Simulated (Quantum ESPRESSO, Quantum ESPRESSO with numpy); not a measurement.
# MgCdS2 (invented, alpha-NaFeO2 type): deformation potentials from strained cells, part 2 of 2

Wanted: volume and shear deformation potentials of MgCdS2 (invented, alpha-NaFeO2 type), with elastic constants from the same runs. The cell was relaxed beforehand at this level; its volume lies 2.6 % under that of the starting entry.

Quantum ESPRESSO 7.5; DFT PBEsol, scalar-relativistic, plane waves, GBRV ultrasoft pseudopotentials.

So far. Step 2 (Ground state): At this level the gap is 1.46 eV on the k-mesh of the self-consistent run, which can miss the band edges. Step 3 (Curvature at the band edges): The refined gap is 1.321 eV, 141 meV under the value on the ground-state mesh, which misses an extremum.

## Step 9: Strained cell: along x, +1 %

Input file bands.in:

```
 &control
  verbosity = 'high'
    calculation='bands',
    prefix='x',
    outdir='./tmp',
    pseudo_dir='./pseudo',
 /
 &system
  nbnd = 25
    ibrav=0,
    nat=4,
    ntyp=3,
    ecutwfc=45.0,
    ecutrho=270.0,
    occupations='fixed',
 /
 &electrons
  diago_full_acc = .true.
  diago_thr_init = 1.0d-9
    conv_thr=1.0d-10,
    mixing_beta=0.7,
    electron_maxstep=100,
 /
 ATOMIC_SPECIES
 Mg     24.3050  Mg.upf
 Cd    112.4140  Cd.upf
 S      32.0600  S.upf
CELL_PARAMETERS angstrom
     1.894948113    1.083216637    6.113877733
    -1.894948113    1.083216637    6.113877733
     0.000000000   -2.166433274    6.113877733
ATOMIC_POSITIONS crystal
 Mg     0.000000000   0.000000000   0.000000000
 Cd     0.500000000   0.500000000   0.500000000
 S      0.253714252   0.253714252   0.253782445
 S      0.746285748   0.746285748   0.746217555
K_POINTS crystal
 4
   0.000000000  0.500000000  0.500000000 1
   0.500000000  0.000000000  0.500000000 1
   0.500000000  0.500000000  0.000000000 1
   0.500000000  0.500000000  0.500000000 1
```

Run with:

```
$ OMP_NUM_THREADS=1 mpirun -n 4 pw.x -nk 4 -in bands.in > bands.out
```

What it wrote:

```text
[banner, memory and clock lines left out]
Program PWSCF v.7.5

     Atomic positions and unit cell read from directory:
     ./tmp/x.save/

     Message from routine setup:
     using ibrav=0 with symmetry is DISCOURAGED, use correct ibrav instead

     G-vector sticks info

     bravais-lattice index     =            0
     lattice parameter (alat)  =      12.2678  a.u.
     unit-cell volume          =     508.1328 (a.u.)^3
     number of atoms/cell      =            4
     number of atomic types    =            3
     number of electrons       =        34.00
[...]
-0.0568   0.1476   0.3152   2.4120   2.9788   5.3234   5.3770   7.0846
     7.1642   8.6364  11.1630  12.3996  13.6027  13.6246  15.9604  18.1732
    19.3272

          k = 0.8565-0.4994 0.3539 (  2598 PWs)   bands (ev):

[...]
19.3272

          k = 0.0000 0.9988 0.3539 (  2590 PWs)   bands (ev):

[...]
19.3263

          k = 0.0000 0.0000 0.5309 (  2618 PWs)   bands (ev):

[...]
-0.2245  -0.0126  -0.0090   4.0877   4.2393   6.5308   6.5739   7.2850
     7.3250  11.3327  11.4178  14.3185  14.4197  14.5332  15.1775  15.2969
    15.4381

     XML data file, pseudopotentials, collected wavefunctions
```

Run time: 5 s. Hardware: 4 MPI ranks of Arm Neoverse V1, shared host; peak memory 0.17 GiB.

From the highest filled level of the list; bands 1 to 17 are filled. Levels at the listed points:

```csv
k1,k2,k3,band 15 (eV),band 16 (eV),band 17 (eV),band 18 (eV),band 19 (eV),band 20 (eV)
0,0.5,0.5,-1.948,-0.2404,-0.1608,1.311,3.838,5.075
0.5,0,0.5,-1.948,-0.2404,-0.1608,1.311,3.838,5.075
0.5,0.5,0,-1.919,-0.2928,-0.1723,1.286,3.772,5.054
0.5,0.5,0.5,-0.7511,-0.0401,0,4.008,4.093,6.994
```

## Step 10: Ground state of the strained cell: along x, -1 %

The opposite sign, so that central differences cancel the even orders.

The cell differs from the one that the last finished run ended in (γ 33.9 → 33.3°; other edges change by under 0.2 %).

Input file relax.in:

```
 &control
    calculation='relax',
    prefix='x',
    outdir='./tmp',
    pseudo_dir='./pseudo',
    tprnfor=.true.,
    tstress=.true.,
    forc_conv_thr=1.5d-04,
    etot_conv_thr=1.0d-06,
    nstep=40,
 /
 &system
    ibrav=0,
    nat=4,
    ntyp=3,
    ecutwfc=45.0,
    ecutrho=270.0,
    occupations='fixed',
    nbnd=19,
 /
 &electrons
    conv_thr=1.0d-10,
    mixing_beta=0.7,
    electron_maxstep=100,
 /
 &ions
 /
ATOMIC_SPECIES
 Mg     24.3050  Mg.upf
 Cd    112.4140  Cd.upf
 S      32.0600  S.upf
CELL_PARAMETERS angstrom
     1.857424388    1.083216637    6.113877733
    -1.857424388    1.083216637    6.113877733
     0.000000000   -2.166433274    6.113877733
ATOMIC_POSITIONS crystal
 Mg     0.000000000   0.000000000   0.000000000
 Cd     0.500000000   0.500000000   0.500000000
 S      0.253775025   0.253775025   0.253775025
 S      0.746224975   0.746224975   0.746224975
K_POINTS automatic
 6 6 6 0 0 0
```

Run with:

```
$ OMP_NUM_THREADS=1 mpirun -n 4 pw.x -nk 4 -in relax.in > relax.out
```

What it wrote:

```text
[banner, memory and clock lines left out]
Program PWSCF v.7.5

     Message from routine setup:
     using ibrav=0 with symmetry is DISCOURAGED, use correct ibrav instead

     G-vector sticks info

     bravais-lattice index     =            0
     lattice parameter (alat)  =      12.2472  a.u.
     unit-cell volume          =     498.0708 (a.u.)^3
     number of atoms/cell      =            4
     number of atomic types    =            3
     number of electrons       =        34.00
[...]
bfgs converged in   5 scf cycles and   4 bfgs steps
     (criteria: energy <  1.0E-06 Ry, force <  1.5E-04 Ry/Bohr)

     End of BFGS Geometry Optimization

     Final energy             =    -287.9146568173 Ry

     File ./tmp/x.bfgs deleted, as requested
Begin final coordinates

ATOMIC_POSITIONS (crystal)
[...]
S                0.2539243550        0.2539243550        0.2537722788
S                0.7460756450        0.7460756450        0.7462277212
End final coordinates

     XML data file, charge density, pseudopotentials, collected wavefunctions
[key lines of the parts left out:]
!    total energy              =    -287.91465682 Ry
convergence has been achieved in   7 iterations
```

Elapsed: 3.5 min, on 4 MPI ranks; peak memory 0.17 GiB.

Hardly anything moved in the relaxation; the energy changed by under 0.2 meV an atom.

## Step 11: Strained cell: along x, -1 %

bands.in: that of step 9 with these lines changed.

```diff
@@ -28,4 +28,4 @@
 CELL_PARAMETERS angstrom
-     1.894948113    1.083216637    6.113877733
-    -1.894948113    1.083216637    6.113877733
+     1.857424388    1.083216637    6.113877733
+    -1.857424388    1.083216637    6.113877733
      0.000000000   -2.166433274    6.113877733
@@ -34,4 +34,4 @@
  Cd     0.500000000   0.500000000   0.500000000
- S      0.253714252   0.253714252   0.253782445
- S      0.746285748   0.746285748   0.746217555
+ S      0.253924355   0.253924355   0.253772279
+ S      0.746075645   0.746075645   0.746227721
 K_POINTS crystal
```

Run with:

```
$ OMP_NUM_THREADS=1 mpirun -n 4 pw.x -nk 4 -in bands.in > bands.out
```

What it wrote:

```text
[banner, memory and clock lines left out]
Program PWSCF v.7.5

     Atomic positions and unit cell read from directory:
     ./tmp/x.save/

     Message from routine setup:
     using ibrav=0 with symmetry is DISCOURAGED, use correct ibrav instead

     G-vector sticks info

     bravais-lattice index     =            0
     lattice parameter (alat)  =      12.2472  a.u.
     unit-cell volume          =     498.0708 (a.u.)^3
     number of atoms/cell      =            4
     number of atomic types    =            3
     number of electrons       =        34.00
[...]
0.1691   0.3958   0.5601   2.6324   3.1296   5.5171   5.5722   7.3140
     7.3962   8.9075  11.3705  12.6126  13.8045  13.8197  16.4229  18.6533
    19.7022

          k = 0.8723-0.4986 0.3533 (  2528 PWs)   bands (ev):

[...]
19.7022

          k = 0.0000 0.9972 0.3533 (  2530 PWs)   bands (ev):

[...]
19.7074

          k = 0.0000 0.0000 0.5300 (  2558 PWs)   bands (ev):

[...]
-0.0089   0.2228   0.2268   4.2688   4.3881   6.8013   6.8489   7.5808
     7.6237  11.7160  11.7926  14.5899  14.7541  14.8695  15.5299  15.6490
    15.7616

     XML data file, pseudopotentials, collected wavefunctions
```

Elapsed: 5.2 s, on 4 MPI ranks; peak memory 0.17 GiB; 21 s of CPU time.

From the highest filled level of the list; bands 1 to 17 are filled. Levels at the listed points:

```
 k1   k2   k3  band 15 (eV)  band 16 (eV)  band 17 (eV)  band 18 (eV)  band 19 (eV)  band 20 (eV)
  0  0.5  0.5        -2.051       -0.3097       -0.2274         1.284         3.747         4.989
0.5    0  0.5        -2.051       -0.3097       -0.2274         1.284         3.747         4.989
0.5  0.5    0        -2.013       -0.2546       -0.2173         1.306         3.811         5.014
0.5  0.5  0.5       -0.7747       -0.0428             0         4.092         4.169         6.966
```

## Step 12: Ground state of the strained cell: along z, +1 %

A stretch along z gives the potentials and stresses for that axis.

The cell differs from the one that the last finished run ended in (a 6.481 → 6.544 Å, b 6.481 → 6.544 Å, c 6.486 → 6.544 Å, α 33.6 → 33.3°, β 33.6 → 33.3°).

relax.in: that of step 10 with these lines changed.

```diff
@@ -32,5 +32,5 @@
 CELL_PARAMETERS angstrom
-     1.857424388    1.083216637    6.113877733
-    -1.857424388    1.083216637    6.113877733
-     0.000000000   -2.166433274    6.113877733
+     1.876186251    1.083216637    6.175016510
+    -1.876186251    1.083216637    6.175016510
+     0.000000000   -2.166433274    6.175016510
 ATOMIC_POSITIONS crystal
```

Run with:

```
$ OMP_NUM_THREADS=1 mpirun -n 4 pw.x -nk 4 -in relax.in > relax.out
```

What it wrote:

```text
[banner, memory and clock lines left out]
Program PWSCF v.7.5

     Message from routine setup:
     using ibrav=0 with symmetry is DISCOURAGED, use correct ibrav instead

     G-vector sticks info

     bravais-lattice index     =            0
     lattice parameter (alat)  =      12.3664  a.u.
     unit-cell volume          =     508.1328 (a.u.)^3
     number of atoms/cell      =            4
     number of atomic types    =            3
     number of electrons       =        34.00
[...]
bfgs converged in   4 scf cycles and   3 bfgs steps
     (criteria: energy <  1.0E-06 Ry, force <  1.5E-04 Ry/Bohr)

     End of BFGS Geometry Optimization

     Final energy             =    -287.9147231962 Ry

     File ./tmp/x.bfgs deleted, as requested
Begin final coordinates

ATOMIC_POSITIONS (crystal)
[...]
S                0.2537398197        0.2537398197        0.2537398197
S                0.7462601803        0.7462601803        0.7462601803
End final coordinates

     XML data file, charge density, pseudopotentials, collected wavefunctions
[key lines of the parts left out:]
!    total energy              =    -287.91472320 Ry
convergence has been achieved in   6 iterations
```

Elapsed: 90 s, on 4 MPI ranks; peak memory 0.17 GiB; 6 min of CPU time.

## Step 13: Strained cell: along z, +1 %

bands.in: that of step 11 with these lines changed.

```diff
@@ -28,5 +28,5 @@
 CELL_PARAMETERS angstrom
-     1.857424388    1.083216637    6.113877733
-    -1.857424388    1.083216637    6.113877733
-     0.000000000   -2.166433274    6.113877733
+     1.876186251    1.083216637    6.175016510
+    -1.876186251    1.083216637    6.175016510
+     0.000000000   -2.166433274    6.175016510
 ATOMIC_POSITIONS crystal
@@ -34,4 +34,4 @@
  Cd     0.500000000   0.500000000   0.500000000
- S      0.253924355   0.253924355   0.253772279
- S      0.746075645   0.746075645   0.746227721
+ S      0.253739820   0.253739820   0.253739820
+ S      0.746260180   0.746260180   0.746260180
 K_POINTS crystal
```

Run with:

```
$ OMP_NUM_THREADS=1 mpirun -n 4 pw.x -nk 4 -in bands.in > bands.out
```

What it wrote:

```text
[banner, memory and clock lines left out]
Program PWSCF v.7.5

     Atomic positions and unit cell read from directory:
     ./tmp/x.save/

     Message from routine setup:
     using ibrav=0 with symmetry is DISCOURAGED, use correct ibrav instead

     G-vector sticks info

     bravais-lattice index     =            0
     lattice parameter (alat)  =      12.3664  a.u.
     unit-cell volume          =     508.1328 (a.u.)^3
     number of atoms/cell      =            4
     number of atomic types    =            3
     number of electrons       =        34.00
[...]
-0.0641   0.1484   0.3047   2.4471   2.9792   5.3185   5.3691   7.0721
     7.1189   8.6219  11.1064  12.3894  13.5219  13.5823  15.9524  18.2005
    19.3469

          k = 0.8720-0.5034 0.3533 (  2592 PWs)   bands (ev):

[...]
19.3469

          k = 0.0000 1.0069 0.3533 (  2592 PWs)   bands (ev):

[...]
19.3469

          k = 0.0000 0.0000 0.5299 (  2610 PWs)   bands (ev):

[...]
-0.2337  -0.0129  -0.0129   4.0181   4.1680   6.6086   6.6086   7.3436
     7.3436  11.3575  11.4874  14.2622  14.5612  14.5612  15.3081  15.3081
    15.3491

     XML data file, pseudopotentials, collected wavefunctions
```

The job ended after 5.5 s (4 MPI ranks; peak memory 0.17 GiB; 22 s of CPU time).

From the highest filled level of the list; bands 1 to 17 are filled. Levels at the listed points:

| k1 | k2 | k3 | band 15 (eV) | band 16 (eV) | band 17 (eV) | band 18 (eV) | band 19 (eV) | band 20 (eV) |
| --- | --- | --- | --- | --- | --- | --- | --- | --- |
| 0 | 0.5 | 0.5 | -1.974 | -0.2715 | -0.2247 | 1.278 | 3.763 | 5.046 |
| 0.5 | 0 | 0.5 | -1.974 | -0.2715 | -0.2247 | 1.278 | 3.763 | 5.046 |
| 0.5 | 0.5 | 0 | -1.974 | -0.2715 | -0.2247 | 1.278 | 3.763 | 5.046 |
| 0.5 | 0.5 | 0.5 | -0.735 | 0 | 0 | 4.014 | 4.144 | 6.919 |

## Step 14: Ground state of the strained cell: along z, -1 %

The same strain reversed: the difference of the two runs gives the linear term.

The cell differs from the one that the last finished run ended in (a 6.544 → 6.429 Å, b 6.544 → 6.429 Å, c 6.544 → 6.429 Å, α 33.3 → 33.9°, β 33.3 → 33.9°, γ 33.3 → 33.9°).

relax.in: that of step 12 with these lines changed.

```diff
@@ -32,5 +32,5 @@
 CELL_PARAMETERS angstrom
-     1.876186251    1.083216637    6.175016510
-    -1.876186251    1.083216637    6.175016510
-     0.000000000   -2.166433274    6.175016510
+     1.876186251    1.083216637    6.052738956
+    -1.876186251    1.083216637    6.052738956
+     0.000000000   -2.166433274    6.052738956
 ATOMIC_POSITIONS crystal
```

Run with:

```
$ OMP_NUM_THREADS=1 mpirun -n 4 pw.x -nk 4 -in relax.in > relax.out
```

What it wrote:

```text
[banner, memory and clock lines left out]
Program PWSCF v.7.5

     Message from routine setup:
     using ibrav=0 with symmetry is DISCOURAGED, use correct ibrav instead

     G-vector sticks info

     bravais-lattice index     =            0
     lattice parameter (alat)  =      12.1486  a.u.
     unit-cell volume          =     498.0708 (a.u.)^3
     number of atoms/cell      =            4
     number of atomic types    =            3
     number of electrons       =        34.00
[...]
bfgs converged in   5 scf cycles and   4 bfgs steps
     (criteria: energy <  1.0E-06 Ry, force <  1.5E-04 Ry/Bohr)

     End of BFGS Geometry Optimization

     Final energy             =    -287.9146762401 Ry

     File ./tmp/x.bfgs deleted, as requested
Begin final coordinates

ATOMIC_POSITIONS (crystal)
[...]
S                0.2538675190        0.2538675190        0.2538675190
S                0.7461324810        0.7461324810        0.7461324810
End final coordinates

     XML data file, charge density, pseudopotentials, collected wavefunctions
[key lines of the parts left out:]
!    total energy              =    -287.91467624 Ry
convergence has been achieved in   8 iterations
```

Run time: 1.9 min. Hardware: 4 MPI ranks; peak memory 0.17 GiB; 7.5 min of CPU time.

## Step 15: Strained cell: along z, -1 %

bands.in: that of step 13 with these lines changed.

```diff
@@ -28,5 +28,5 @@
 CELL_PARAMETERS angstrom
-     1.876186251    1.083216637    6.175016510
-    -1.876186251    1.083216637    6.175016510
-     0.000000000   -2.166433274    6.175016510
+     1.876186251    1.083216637    6.052738956
+    -1.876186251    1.083216637    6.052738956
+     0.000000000   -2.166433274    6.052738956
 ATOMIC_POSITIONS crystal
@@ -34,4 +34,4 @@
  Cd     0.500000000   0.500000000   0.500000000
- S      0.253739820   0.253739820   0.253739820
- S      0.746260180   0.746260180   0.746260180
+ S      0.253867519   0.253867519   0.253867519
+ S      0.746132481   0.746132481   0.746132481
 K_POINTS crystal
```

Run with:

```
$ OMP_NUM_THREADS=1 mpirun -n 4 pw.x -nk 4 -in bands.in > bands.out
```

What it wrote:

```text
[banner, memory and clock lines left out]
Program PWSCF v.7.5

     Atomic positions and unit cell read from directory:
     ./tmp/x.save/

     Message from routine setup:
     using ibrav=0 with symmetry is DISCOURAGED, use correct ibrav instead

     G-vector sticks info

     bravais-lattice index     =            0
     lattice parameter (alat)  =      12.1486  a.u.
     unit-cell volume          =     498.0708 (a.u.)^3
     number of atoms/cell      =            4
     number of atomic types    =            3
     number of electrons       =        34.00
[...]
0.1771   0.3950   0.5715   2.5962   3.1290   5.4952   5.6082   7.3280
     7.4420   8.9207  11.4267  12.6251  13.8267  13.9273  16.4320  18.6271
    19.6828

          k = 0.8566-0.4946 0.3540 (  2528 PWs)   bands (ev):

[...]
19.6828

          k = 0.0000 0.9891 0.3540 (  2528 PWs)   bands (ev):

[...]
19.6828

          k = 0.0000 0.0000 0.5311 (  2556 PWs)   bands (ev):

[...]
0.0010   0.2270   0.2270   4.3409   4.4623   6.7673   6.7673   7.5630
     7.5630  11.6890  11.7228  14.6568  14.7240  14.7240  15.5146  15.5146
    15.8557

     XML data file, pseudopotentials, collected wavefunctions
```

Elapsed: 4.7 s, on 4 MPI ranks; peak memory 0.17 GiB; 18 s of CPU time.

From the highest filled level of the list; bands 1 to 17 are filled. Levels at the listed points:

```
 k1   k2   k3  band 15 (eV)  band 16 (eV)  band 17 (eV)  band 18 (eV)  band 19 (eV)  band 20 (eV)
  0  0.5  0.5        -1.955        -0.235        -0.121         1.358         3.864         5.062
0.5    0  0.5        -1.955        -0.235        -0.121         1.358         3.864         5.062
0.5  0.5    0        -1.955        -0.235        -0.121         1.358         3.864         5.062
0.5  0.5  0.5       -0.7957             0             0         4.126          4.16         7.094
```

## Step 16: Deformation potentials

Levels of different cells share no zero. Differences between bands need none; single edges are taken against the potential at the nuclei and a deep semicore band.

This step: DFT PBEsol, scalar-relativistic, plane waves, GBRV ultrasoft pseudopotentials (Quantum ESPRESSO with numpy post-processing).

This step gave:

```
modulus for uniform scaling (Voigt)     : 81.2 GPa
conduction volume potential             : 1.129 eV, from the deepest semicore band
valence volume potential                : 2.118 eV, from the deepest semicore band
longitudinal constants                  : 140.5, 140.5, 136.2 GPa, along x, y and z of the run's Cartesian frame, ions relaxed
effective acoustic potentials           : 1.37, 3.33 eV, electrons and holes, as the scattering model takes them: the volume part, with a shear part where a uniaxial potential or b and d were obtained; below cubic symmetry the r.m.s. over the strain directions that were run, each counted once
bulk modulus                            : 81.2 GPa
volume deformation potential of the gap : -0.989 eV, dE_gap/dlnV
pressure coefficient of the gap         : 12.3 meV/GPa
```

Central differences at +-0.01; hydro per unit volume strain; mean over a degenerate set; potential at the nuclei: smooth potential under a Gaussian of 0.2 Å, mean over atoms; neither reference gives absolute potentials. Deformation, by row:

| strain | band | point | kx (Å⁻¹) | ky (Å⁻¹) | kz (Å⁻¹) | dE/d(strain), from the electrostatic potential at the nuclei (eV) | the same from the deepest semicore band (eV) | lowest branch less the mean (eV) | highest branch less the mean (eV) |
| --- | --- | --- | --- | --- | --- | --- | --- | --- | --- |
| hydro | conduction | F | -0.837 | -0.483 | 0.343 | -1.128 | 1.129 | - | - |
| hydro | valence | T | 0 | 0 | -0.514 | -0.139 | 2.118 | 0 | 0 |
| xx | conduction | F | -0.837 | -0.483 | 0.343 | -0.112 | 2.377 | - | - |
| xx | conduction | F | 0 | 0.967 | 0.343 | -2.53 | -0.041 | - | - |
| xx | valence | T | 0 | 0 | -0.514 | -1.415 | 1.074 | -2.073 | 2.073 |
| zz | conduction | F | -0.837 | -0.483 | 0.343 | -1.604 | 0.111 | - | - |
| zz | valence | T | 0 | 0 | -0.514 | 2.367 | 4.082 | 0 | 0 |

One per cent more volume, by uniform scaling, moves the gap of 1.32 eV by -10 meV.

## Step 17: Results

```
modulus for uniform scaling (Voigt)     : 81.2 GPa
conduction volume potential             : 1.129 eV, from the deepest semicore band
valence volume potential                : 2.118 eV, from the deepest semicore band
longitudinal constants                  : 140.5, 140.5, 136.2 GPa, along x, y and z of the run's Cartesian frame, ions relaxed
effective acoustic potentials           : 1.37, 3.33 eV, electrons and holes, as the scattering model takes them: the volume part, with a shear part where a uniaxial potential or b and d were obtained; below cubic symmetry the r.m.s. over the strain directions that were run, each counted once
bulk modulus                            : 81.2 GPa
volume deformation potential of the gap : -0.989 eV, dE_gap/dlnV
pressure coefficient of the gap         : 12.3 meV/GPa
```

In words: The gap changes by -0.99 eV per unit of uniform volume strain, and by 12 meV per GPa of hydrostatic pressure. Uniform shrinking of the cell opens the gap. Differences between bands need no reference. Shifts of a single edge depend on the reference, and neither one used here is absolute. Spin–orbit coupling is left out, which can shift and split bands of the heavier elements. The structure was built on a prototype and is not known to exist; its stability against other structures was not tested.

[Launcher and loader lines and one remark on files are left out of these logs.]

[Logs are printed without paths, hosts, clocks, repeated set-up lines and the standing remarks that a program may print on its own settings, such as how far it seeks lower states.]

[Hosts, paths, dates, database ids (printed as entryN), source tags and the programs' standing remarks are cut or masked in the printed files.]
